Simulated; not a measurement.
# Stack of honeycomb ZnO under 1T-NiS2, shifted by a third of the diagonal in a perpendicular field, part 2 of 2

Aim: how the stack of honeycomb ZnO under 1T-NiS2, shifted by a third of the diagonal screens a field along its normal, and what the field does to its bands. A positive field points along +c.

Plane-wave DFT, PBE-D3(BJ), built-in PAW.

So far. Step 2 (Relaxation): The lattice constant a goes from 3.320 to 3.299 Å.

**3. Single point, field 0, start network**

A sawtooth potential applies the field, turning back in the middle of the vacuum. With the dipole correction the typed value is the field outside the slab. The induced dipole is small, so the SCF threshold is tight.

The cell differs from the one that the last finished run ended in (c 40.987 → 23.116 Å).

input.yaml reads:

```yaml
crystal:
  lattice:
    - [3.299025907, 0.0, 0.0]
    - [-1.6495129535, 2.8570402432, 0.0]
    - [0.0, 0.0, 23.1159702392]
  atoms:
    - { symbol: O, position: [0.6666666667, 0.3333333333, 0.3893412176] }
    - { symbol: Zn, position: [0.3333333333, 0.6666666667, 0.3919981328] }
    - { symbol: S, position: [0.0, 0.0, 0.5080746293] }
    - { symbol: Ni, position: [0.3333333333, 0.6666666667, 0.5592272322] }
    - { symbol: S, position: [0.6666666667, 0.3333333333, 0.6106587824] }
kpoints:
  mp_grid: { grid: [18, 18, 1] }
  band_path:
    path: [[0, 0, 0], [0.5, 0, 0], [0.33333333, 0.33333333, 0], [0, 0, 0]]
    npoints: 16
hamiltonian:
  xc: pbe
  dispersion: d3bj
scf:
  occupations: { method: fermi_dirac, width: 0.02585 }
  convergence: { dr2_threshold: 1.0e-10 }
efield:
  axis: 3
  dipole_correction: true
  ramp_position: 0.97
  ramp_width: 0.06
  amplitude: 0
output:
  dos: { projected: true, e_range: [-6, 5] }
  write_potential: true
  write_density: true
  volumetric_format: npy
  elf: true
```

Command:

```sh
dft run input.yaml --threads 2 --pin off --max-ram 3072MiB --backend cpu --events-out ev --progress --plain --runs-dir out
```

Numbers of over 12 decimals in the logs are rounded to 6 here.

The program printed:

```text
[...]
Crystal: 5 atoms, lattice volume = 217.878 Å³
Basis set: ecut = 420 eV, 4337 PW (Γ)
Bands: 29, of which v1, the nominal top of the filled ones, is band 24 counted from 1 (23 counted from 0)
Symmetry: 6 space group operations
[...]
k-points: 37 of 324 (time reversal used)
[...]
SCF iter   1: F=—  HF=-11532.114544 eV  |F-HF|=—  |Δ(HF+E_count)|=         —  Δρ=8.13e-3  dr2=2.86e-1  ethr=1.77e-3  p=-0.054 e·Å  D=-4.52e-2 V/Å  ΔV_dip=1.04 eV  dr2_dipole=5.36e-2  V_vac-E_F(+/−)=5.72/4.68 eV  ⟨swp⟩=9.6  Hψ=5978  notcnv=0
efield: sawtooth ramp at fractional position 0.9700 (set: `efield.ramp_position`, or a place that a band, a saddle search or an elastic batch's reference lends), width 0.0600; the density the first Hamiltonian is built on has a dipole p = -0.054 e·Å; the dipole correction subtracts the counter field D = -4.52e-2 V/Å, which shifts the + side's vacuum level by +1.04 eV against the − side's; the planar-averaged density in the ramp window peaks in size at 1.9e-5 e/Å³
[...]
SCF iter   2: F=—  HF=-11533.861525 eV  |F-HF|=—  |Δ(HF+E_count)|=    1.75e0  Δρ=9.97e-2  dr2=9.07e1  ethr=5.97e-4  p=0.125 e·Å  D=1.04e-1 V/Å  ΔV_dip=-2.40 eV  dr2_dipole=2.43e1  V_vac-E_F(+/−)=3.99/6.39 eV  ⟨swp⟩=5.4  Hψ=2845  notcnv=0  defer=15  recentre
[...]
SCF iter  16: F=-11532.092053 eV  HF=-11532.092053 eV  |F-HF|=5.46e-12  |Δ(HF+E_count)|=  3.64e-11  Δρ=1.03e-7  dr2=1.67e-11  ethr=1.00e-12  p=-0.013 e·Å  D=-1.07e-2 V/Å  ΔV_dip=0.25 eV  dr2_dipole=6.00e-14  V_vac-E_F(+/−)=5.45/5.20 eV  ⟨swp⟩=2.0  Hψ=2965  notcnv=0
SCF 1 converged in 16 iterations: F = -11532.092053 eV  dr2 = 1.67e-11
[...]
NSCF: frozen V_eff on 49 k-points
efield: sawtooth ramp at fractional position 0.9700 (kept from the solve that this one continues, or follows in the run), width 0.0600; the density the first Hamiltonian is built on has a dipole p = -0.013 e·Å; the dipole correction subtracts the counter field D = -1.07e-2 V/Å, which shifts the + side's vacuum level by +0.25 eV against the − side's; the planar-averaged density in the ramp window peaks in size at 1.6e-5 e/Å³
[...]
SCF converged after 16 iterations
Free energy (F): -11532.092053 eV
[...]
Internal energy: -11532.092053 eV  (E = F + TS)
E sigma→0 (E₀):  -11532.092053 eV
Entropy (-TS):   -0.000001 eV (-0.000 meV/atom)
Fermi energy:    -0.671176 eV
Dipole field:    D = -0.010739 V/Å  (p = -0.012931 e·Å, saw-weighted, corrected)
Work function:   Φ+ = 5.4527 eV   Φ− = 5.2044 eV
Levels:          The Fermi level and band energies are counted from a zero that moves with the ramp; work functions are not
[...]
--- Band table (eV; the first three rows and the last of 37) ---
  k-point 0: bands = [... 20 lower, -0.9580, -0.9580, -0.9386, -0.9386, 0.9341, 0.9341, 1.5135, 4.2474, ... 1 higher]
  k-point 1: bands = [... 20 lower, -1.1287, -1.0184, -1.0179, -0.9669, 0.7496, 0.9037, 1.6650, 4.3052, ... 1 higher]
  k-point 2: bands = [... 20 lower, -1.4784, -1.1749, -1.1400, -1.0738, 0.3065, 0.8327, 2.0378, 4.4712, ... 1 higher]
  k-point 36: bands = [... 20 lower, -3.2688, -2.4468, -2.4227, -1.6956, -0.1828, -0.1022, 4.7443, 6.4290, ... 1 higher]
```

Elapsed: 61 s, on 2 threads of Intel Xeon at 2.50GHz (Skylake/Cascade Lake), shared host; peak memory 0.62 GiB.

Numbers from this step:

| Quantity | Value |
| --- | --- |
| dipole along the normal | -0.01293 e·Å |
| gap along the path | 0.5484 eV |
| smallest direct gap along the path | 0.9454 eV |
| step between the vacuum levels | 0.2482 eV |
| ionisation energy, upper face | 5.720 eV |
| electron affinity, upper face | 5.172 eV |
| ionisation energy, lower face | 5.472 eV |
| gap, the smaller of path and mesh | 0.5484 eV |

Running mean over a fixed 2.7 Å (it still follows the layers) of the planar mean; the ramp of the sawtooth is left out. Electron's electrostatic potential energy less the Fermi level against z:

z (Å), electron's electrostatic potential energy less the Fermi level (eV) and a bar from the least value:
```
        4       5.20 #############################
        5       5.20 #############################
        6       5.17 #############################
        7       4.52 ############################
        8      -0.86 #################
        9      -2.78 #############
       10      -2.88 #############
       11      -2.05 ###############
       12      -6.84 #####
       13      -9.13 
       14      -5.99 ######
       15      -0.24 ##################
       16       4.31 ############################
       17       5.40 ##############################
       18       5.45 ##############################
       19       5.45 ##############################
       20       5.45 ##############################
```

The density of states has structure finer than the step of the table below, so its rows give means over 0.25 eV, whole bins alone (the curve runs from -6 to 2.27 eV). Peaks (eV: height): -5.500: 13.8, -5.420: 14.5, -5.120: 14.0, -5.010: 39.6, -4.810: 14.4, -2.420: 13.5, -1.090: 15.5.

The density of states by energy, zero at the Fermi level of the run, which the smearing sets inside the gap; means over each step:

| energy (eV) | density of states (states/eV a cell) |
| --- | --- |
| -5.75 | 3.99 |
| -5.50 | 8.61 |
| -5.25 | 7.45 |
| -5.00 | 13.4 |
| -4.75 | 6.82 |
| -4.50 | 5.90 |
| -4.25 | 4.58 |
| -4.00 | 2.44 |
| -3.75 | 3.72 |
| -3.50 | 4.02 |
| -3.25 | 4.22 |
| -3.00 | 3.98 |
| -2.75 | 2.88 |
| -2.50 | 8.62 |
| -2.25 | 4.59 |
| -2.00 | 7.91 |
| -1.75 | 5.16 |
| -1.50 | 4.75 |
| -1.25 | 3.14 |
| -1.00 | 6.62 |
| -0.75 | 2.29 |
| -0.50 | 2.57 |
| -0.25 | 0.533 |
| 0.00 | 0 |
| 0.25 | 0.956 |
| 0.50 | 4.08 |
| 0.75 | 2.83 |
| 1.00 | 4.61 |
| 1.25 | 2.99 |
| 1.50 | 0.901 |
| 1.75 | 0 |

Projected DOS per atom over height of the atomic layer and energy from the Fermi level. Layers: ZnO S Ni S from below.

Ten even steps from '0' (0.00 states/eV) to '9' (4.89 states/eV), each cell a mean:
```
0000
0000
0111
0222
0222
0000
0000
0101
2111
2111
1131
2151
1191
1020
1131
1120
0121
0152
2131
8111
6212
2111
```
Columns: height of the atomic layer (Å) from 9.03 to 14.1 (not evenly spaced); rows upwards: energy from the Fermi level (eV) from -5.96 to 2.23.

Electronic bands along the path, in eV, zero at the Fermi level of the run, which the smearing sets inside the gap:

| point | band 21 | band 22 | band 23 | band 24 | band 25 | band 26 | band 27 | band 28 |
| --- | --- | --- | --- | --- | --- | --- | --- | --- |
| Γ | -0.29 | -0.29 | -0.27 | -0.27 | 1.61 | 1.61 | 2.18 | 4.92 |
| halfway | -1.40 | -1.19 | -1.01 | -0.85 | 0.37 | 1.37 | 3.95 | 5.67 |
| M | -2.35 | -2.16 | -2.05 | -1.10 | 0.98 | 1.36 | 4.84 | 5.51 |
| halfway | -2.49 | -1.95 | -1.76 | -1.05 | 0.62 | 0.91 | 5.39 | 6.52 |
| K | -2.60 | -1.78 | -1.75 | -1.02 | 0.49 | 0.57 | 5.42 | 7.10 |
| halfway | -1.76 | -1.50 | -1.39 | -0.68 | 0.55 | 0.82 | 4.43 | 5.92 |
| Γ | -0.29 | -0.29 | -0.27 | -0.27 | 1.61 | 1.61 | 2.18 | 4.92 |

Electrostatic potential energy in the ca plane at fractional y = 0.333, with atoms of O and S within 0.2 Å of it. With pseudopotentials it is smooth inside the atoms' cores, unlike the true potential.

Values in eV, 5 rows by 16 columns, each cell a mean:
```
  5   5   5   5   5   5   5  -2  -8   4   2   1 -10 -21   2   5
  5   5   5   5   5   5   5 -14 -25   5   3   2 -20 -32  -1   5
  5   5   5   5   5   5   5  -3  -9   4   2   1 -10 -22   2   5
  5   5   5   5   5   5   4   0  -3   2  -2  -5  -3   1   4   5
  5   5   5   5   5   5   4   0  -3   2  -3  -5  -3   1   4   5
```
Columns run along c (16.0 Å, from fractional 0.04 to 0.74 of the cell; values clipped at the 3rd and 97th percentile), rows up along a (3.3 Å). Atoms in or near the plane, at fractional coordinates: O at (0.39, 0.67), S at (0.61, 0.67).

ELF in the ca plane at fractional y = 0.333, with atoms of O and S within 0.2 Å of it. It is the smooth field of the valence electrons, not physical close to the nuclei.

Ten even steps from '0' (0.00) to '9' (0.93), each cell a mean:
```
00000000013566531013442237888875200000000000
00000000125887873000111158658997420000000000
00000000136874884000000257216998521000000000
00000000136886874000000157437998520000000000
00000000024678752001221147889986310000000000
00000000001233320025653225777653100000000000
00000000001111110157885212332110000000000000
00000000000111110158885211211000000000000000
00000000001111110146775213555421000000000000
```
Columns run along c (16.0 Å, from fractional 0.19 to 0.88 of the cell), rows up along a (3.3 Å). Atoms in or near the plane, at fractional coordinates: O at (0.39, 0.67), S at (0.61, 0.67).

Valence density in the ca plane at fractional y = 0.333, with atoms of O and S within 0.2 Å of it. It is the smooth field of the valence electrons, not physical close to the nuclei.

Ten steps, logarithmic in the rise over the least value, from '0' (0.0 e/Å³) to '9' (6.7 e/Å³), each cell a mean:
```
00000000001355431112333334554320000000000000
00000000012578742111122245656531000000000000
00000000013699852101111245546531000000000000
00000000013589852101111245556531000000000000
00000000002467632111222335555421000000000000
00000000001244321122333334443210000000000000
00000000001233321123444443322100000000000000
00000000001233321124455443321100000000000000
00000000001233321123444443333210000000000000
```
Columns run along c (16.0 Å, from fractional 0.19 to 0.88 of the cell), rows up along a (3.3 Å). Atoms in or near the plane, at fractional coordinates: O at (0.39, 0.67), S at (0.61, 0.67).

The gap is 0.55 eV, with the valence edge 5.72 eV and the conduction edge 5.17 eV under the upper vacuum level.

**4. Atoms held, field 0.1 V/Å**

Edit input.yaml of step 3 so:

```diff
@@ -25,7 +25,6 @@
   dipole_correction: true
-  ramp_position: 0.97
-  ramp_width: 0.06
-  amplitude: 0
+  ramp_position: 0.9459
+  ramp_width: 0.1035
+  amplitude: 0.1
 output:
-  dos: { projected: true, e_range: [-6, 5] }
   write_potential: true
@@ -33,2 +32 @@
   volumetric_format: npy
-  elf: true
```

The program printed:

```text
[...]
Crystal: 5 atoms, lattice volume = 217.878 Å³
Basis set: ecut = 420 eV, 4337 PW (Γ)
Bands: 29, of which v1, the nominal top of the filled ones, is band 24 counted from 1 (23 counted from 0)
Symmetry: 6 space group operations
[...]
k-points: 37 of 324 (time reversal used)
[...]
k-point 0: bands = [... 20 lower, -0.9575, -0.9575, -0.9344, -0.9344, 0.9561, 0.9561, 1.4779, 3.9759, ... 1 higher]
  k-point 1: bands = [... 20 lower, -1.1196, -1.0219, -1.0201, -0.9583, 0.7715, 0.9257, 1.6281, 4.0347, ... 1 higher]
  k-point 2: bands = [... 20 lower, -1.4561, -1.1823, -1.1367, -1.0618, 0.3284, 0.8547, 1.9972, 4.2071, ... 1 higher]
  k-point 36: bands = [... 20 lower, -3.2478, -2.4243, -2.4031, -1.7117, -0.1593, -0.0813, 4.7487, 6.3726, ... 1 higher]
[key lines of the parts left out:]
SCF converged after 16 iterations
Free energy (F): -11532.092552 eV
Fermi energy:    -0.658184 eV
Dipole field:    D = 0.019009 V/Å  (p = 0.022888 e·Å, saw-weighted, corrected)
```

Wall time 62 s (2 threads); peak memory 0.6 GiB; 99 s of CPU time.

The dipole is 0.0229 e·Å, 0.0358 e·Å from its value without field, and the gap 0.565 eV.

**5. Single point, field -0.1 V/Å**

Edit input.yaml of step 4 so:

```diff
@@ -27,3 +27,3 @@
   ramp_width: 0.1035
-  amplitude: 0.1
+  amplitude: -0.1
 output:
```

The program printed:

```text
[...]
Crystal: 5 atoms, lattice volume = 217.878 Å³
Basis set: ecut = 420 eV, 4337 PW (Γ)
Bands: 29, of which v1, the nominal top of the filled ones, is band 24 counted from 1 (23 counted from 0)
Symmetry: 6 space group operations
[...]
k-points: 37 of 324 (time reversal used)
[...]
k-point 0: bands = [... 20 lower, -0.9789, -0.9789, -0.9219, -0.9219, 0.9129, 0.9129, 1.5476, 4.0125, ... 1 higher]
  k-point 1: bands = [... 20 lower, -1.1416, -1.0269, -1.0120, -0.9621, 0.7283, 0.8824, 1.7002, 4.0715, ... 1 higher]
  k-point 2: bands = [... 20 lower, -1.4994, -1.1738, -1.1423, -1.0789, 0.2854, 0.8114, 2.0763, 4.2388, ... 1 higher]
  k-point 36: bands = [... 20 lower, -3.2890, -2.4687, -2.4416, -1.6798, -0.2055, -0.1222, 4.7397, 6.4846, ... 1 higher]
[key lines of the parts left out:]
SCF converged after 16 iterations
Free energy (F): -11532.095140 eV
Fermi energy:    -0.677960 eV
Dipole field:    D = -0.040535 V/Å  (p = -0.048807 e·Å, saw-weighted, corrected)
```

The job ended after 64 s (2 threads; peak memory 0.6 GiB).

The dipole is -0.0488 e·Å, -0.0359 e·Å from its value without field, and the gap 0.512 eV.

**6. Response, atoms held**

This step: plane-wave DFT, PBE-D3(BJ), built-in PAW; response to a field along the normal, atoms held.

The dipoles give the slope, and the difference of two potentials shows where the field is screened.

Numbers from this step:

| Item | Value |
| --- | --- |
| equivalent conductor thickness p/(ε₀AE) | 6.882 Å |
| distance between the outer atoms | 5.116 Å |

The dipole of the cell by applied field:

| applied field (V/Å) | dipole of the cell (e·Å) |
| --- | --- |
| -0.1000 | -0.0488 |
| 0.0000 | -0.0129 |
| 0.1000 | 0.0229 |

Local field over the applied field, running mean. From the potentials at -0.1 and 0.1 V/Å; running mean over 2.8 Å. Local field over applied field against z:

| z (Å) | local field over applied field |
| --- | --- |
| 4.05 | 0.999 |
| 4.48 | 0.999 |
| 4.91 | 0.997 |
| 5.20 | 0.994 |
| 5.63 | 0.984 |
| 6.07 | 0.962 |
| 6.50 | 0.914 |
| 6.93 | 0.823 |
| 7.22 | 0.739 |
| 7.66 | 0.601 |
| 8.09 | 0.464 |
| 8.52 | 0.337 |
| 8.96 | 0.239 |
| 9.39 | 0.174 |
| 9.68 | 0.150 |
| 10.11 | 0.139 |
| 10.55 | 0.132 |
| 10.98 | 0.121 |
| 11.41 | 0.101 |
| 11.70 | 0.0803 |
| 12.14 | 0.0451 |
| 12.57 | 0.0219 |
| 13.00 | 0.0218 |
| 13.44 | 0.0477 |
| 13.73 | 0.0872 |
| 14.16 | 0.182 |
| 14.59 | 0.308 |
| 15.03 | 0.450 |
| 15.46 | 0.595 |
| 15.89 | 0.731 |
| 16.18 | 0.812 |
| 16.61 | 0.904 |
| 17.05 | 0.956 |
| 17.48 | 0.981 |
| 17.91 | 0.992 |
| 18.20 | 0.996 |
| 18.64 | 0.998 |
| 19.07 | 0.999 |

Electrons, planar mean, per unit field. Induced electron density against z:

| z (Å) | induced electron density (e/Å³ per V/Å) |
| --- | --- |
| 4.05 | 1.4e-6 |
| 4.48 | 4.1e-6 |
| 4.91 | 1.1e-5 |
| 5.20 | 2.2e-5 |
| 5.63 | 5.8e-5 |
| 6.07 | 1.5e-4 |
| 6.50 | 3.6e-4 |
| 6.93 | 8.3e-4 |
| 7.22 | 0.00139 |
| 7.66 | 0.00274 |
| 8.09 | 0.00407 |
| 8.52 | 0.00257 |
| 8.96 | -5.7e-4 |
| 9.39 | 3.8e-4 |
| 9.68 | -0.00120 |
| 10.11 | -0.00101 |
| 10.55 | 3.0e-4 |
| 10.98 | 0.00113 |
| 11.41 | 8.1e-4 |
| 11.70 | 5.8e-4 |
| 12.14 | 3.2e-4 |
| 12.57 | 1.5e-5 |
| 13.00 | -4.0e-5 |
| 13.44 | -2.5e-6 |
| 13.73 | -7.3e-4 |
| 14.16 | -9.2e-4 |
| 14.59 | -0.00206 |
| 15.03 | -0.00360 |
| 15.46 | -0.00284 |
| 15.89 | -0.00153 |
| 16.18 | -9.2e-4 |
| 16.61 | -4.1e-4 |
| 17.05 | -1.7e-4 |
| 17.48 | -7.0e-5 |
| 17.91 | -2.8e-5 |
| 18.20 | -1.4e-5 |
| 18.64 | -5.4e-6 |
| 19.07 | -2.0e-6 |

The smaller of the gaps on the path and on the k-mesh, counted as 0 under 0.03 eV. The gap by applied field:

| applied field (V/Å) | gap (eV) |
| --- | --- |
| -0.1000 | 0.512 |
| 0.0000 | 0.548 |
| 0.1000 | 0.565 |

By hand: between -0.1 and 0.1 V/Å the dipole changes by 0.07170 e·Å, a slope of 0.3585 e·Å²/V. A perfect conductor of thickness t has p = ε₀AEt, so t = 180.95 × 0.3585 / 9.425 = 6.88 Å (e/ε₀ = 180.95 V·Å, A in Å²).

The induced dipole is that of a conductor 6.88 Å thick.

**7. Results**

| Quantity | Value |
| --- | --- |
| gap without field | 0.548 eV |
| ionisation energy, upper face | 5.72 eV |
| electron affinity, upper face | 5.17 eV |
| step between the vacuum levels | 0.248 eV |
| equivalent conductor thickness, atoms held | 6.88 Å |

In words: The induced dipole equals that of a perfect conductor 6.88 Å thick, while the outer atoms lie 5.12 Å apart; an out-of-plane ε follows only once a thickness t is chosen, by 1 − 1/ε = 6.88 Å / t. The two faces differ: the vacuum level above lies 0.25 eV higher than the one below. The gap goes from 0.55 eV to 0.51 eV at -0.1 V/Å. Semilocal functionals give gaps that are too small, and excitons are not included. The main runs have no spin polarisation; a magnetic state could lie lower and would change these results.

[Logs are printed without paths, hosts, clocks, repeated set-up lines and the standing remarks that a program may print on its own settings, such as how far it seeks lower states.]

[Hosts, paths, dates, database ids (printed as entryN), source tags and the programs' standing remarks are cut or masked in the printed files.]

[Maps of the electrostatic potential energy from the program leave out the sawtooth potential of an applied field or a dipole correction, so their vacuum need not be flat; planar profiles and work functions include it.]
